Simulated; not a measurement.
Entries from a set of simulations; values are calculated unless marked as measured.

```xyz
12
Lattice="4.311 0.000 0.000 2.156 3.734 0.000 0.000 0.000 24.677" Properties=species:S:1:pos:R:3 subject="Simulated STM of Ni(111)-(√3×√3)R30°-Ce surface alloy" method="plane-wave DFT, PBE, built-in PAW; Tersoff-Hamann images (and 1 further level or step)" program="unnamed code" settings_of_one_run="cutoff 420 eV, 18×18×1 k-mesh, Fermi-Dirac occupations, smearing width 0.05 eV, collinear spin, surface Ni(111)-(√3×√3)R30°-Ce surface alloy, biases (-0.2, -0.7, -1.5, 0.2, 0.7, 1.5) V, heights (3.5) Å, PAW set soft 2, starting moments 0.7 0.7 0.7 0.7 0.7 0.7 0.7 0.7 0.7 0.7 0.7 0 μB" cost="4 runs, 10 min in all on 4 threads of AMD EPYC 9R14 (Zen 4), shared host (the runs of this entry)" notes="In doubt: a part-filled 4f shell, where there is one, can sit in one of many states, so energies may not be the lowest and differences between runs may mislead. The run is spin-polarised, with a total moment of 5.08 μB a cell (absolute 6.92). The program’s warnings: moment headroom below auto, published levels not confirmed and xc potential rough in thin density. The in-plane cell was held at the value typed in, not relaxed. Spin-orbit coupling is left out, which matters for the bands of elements this heavy. The program flags that a lower electronic or magnetic state may exist in some of these runs, so differences between them are in doubt." work_function="1.85 eV" filled_states_sample_bias_minus_0p2_v_setpoint_the_mean_density_at_3p5_a="corrugation 0.040 Å, highest over Ni" filled_states_sample_bias_minus_0p7_v_setpoint_the_mean_density_at_3p5_a="corrugation 0.045 Å, highest over Ni" filled_states_sample_bias_minus_1p5_v_setpoint_the_mean_density_at_3p5_a="corrugation 0.11 Å, highest over Ni" empty_states_sample_bias_plus_0p2_v_setpoint_the_mean_density_at_3p5_a="corrugation 0.047 Å, highest over Ni" empty_states_sample_bias_plus_0p7_v_setpoint_the_mean_density_at_3p5_a="corrugation 0.066 Å, highest over Ce"
Ni    0.000    0.000    8.500
Ni    2.156    1.245    8.500
Ni    4.311    2.489    8.500
Ni    1.437    2.489   10.532
Ni    1.437    0.000   10.532
Ni    3.593    1.245   10.532
Ni    0.712    1.256   12.567
Ni    2.888    2.489   12.567
Ni    2.867   -0.012   12.567
Ni    0.000    0.000   14.538
Ni    2.156    1.245   14.538
Ce    4.311    2.489   15.495
```

[Logs are printed without paths, hosts, clocks, repeated set-up lines and the standing remarks that a program may print on its own settings, such as how far it seeks lower states.]

[Hosts, paths, dates, database ids (printed as entryN), source tags and the programs' standing remarks are cut or masked in the printed files.]
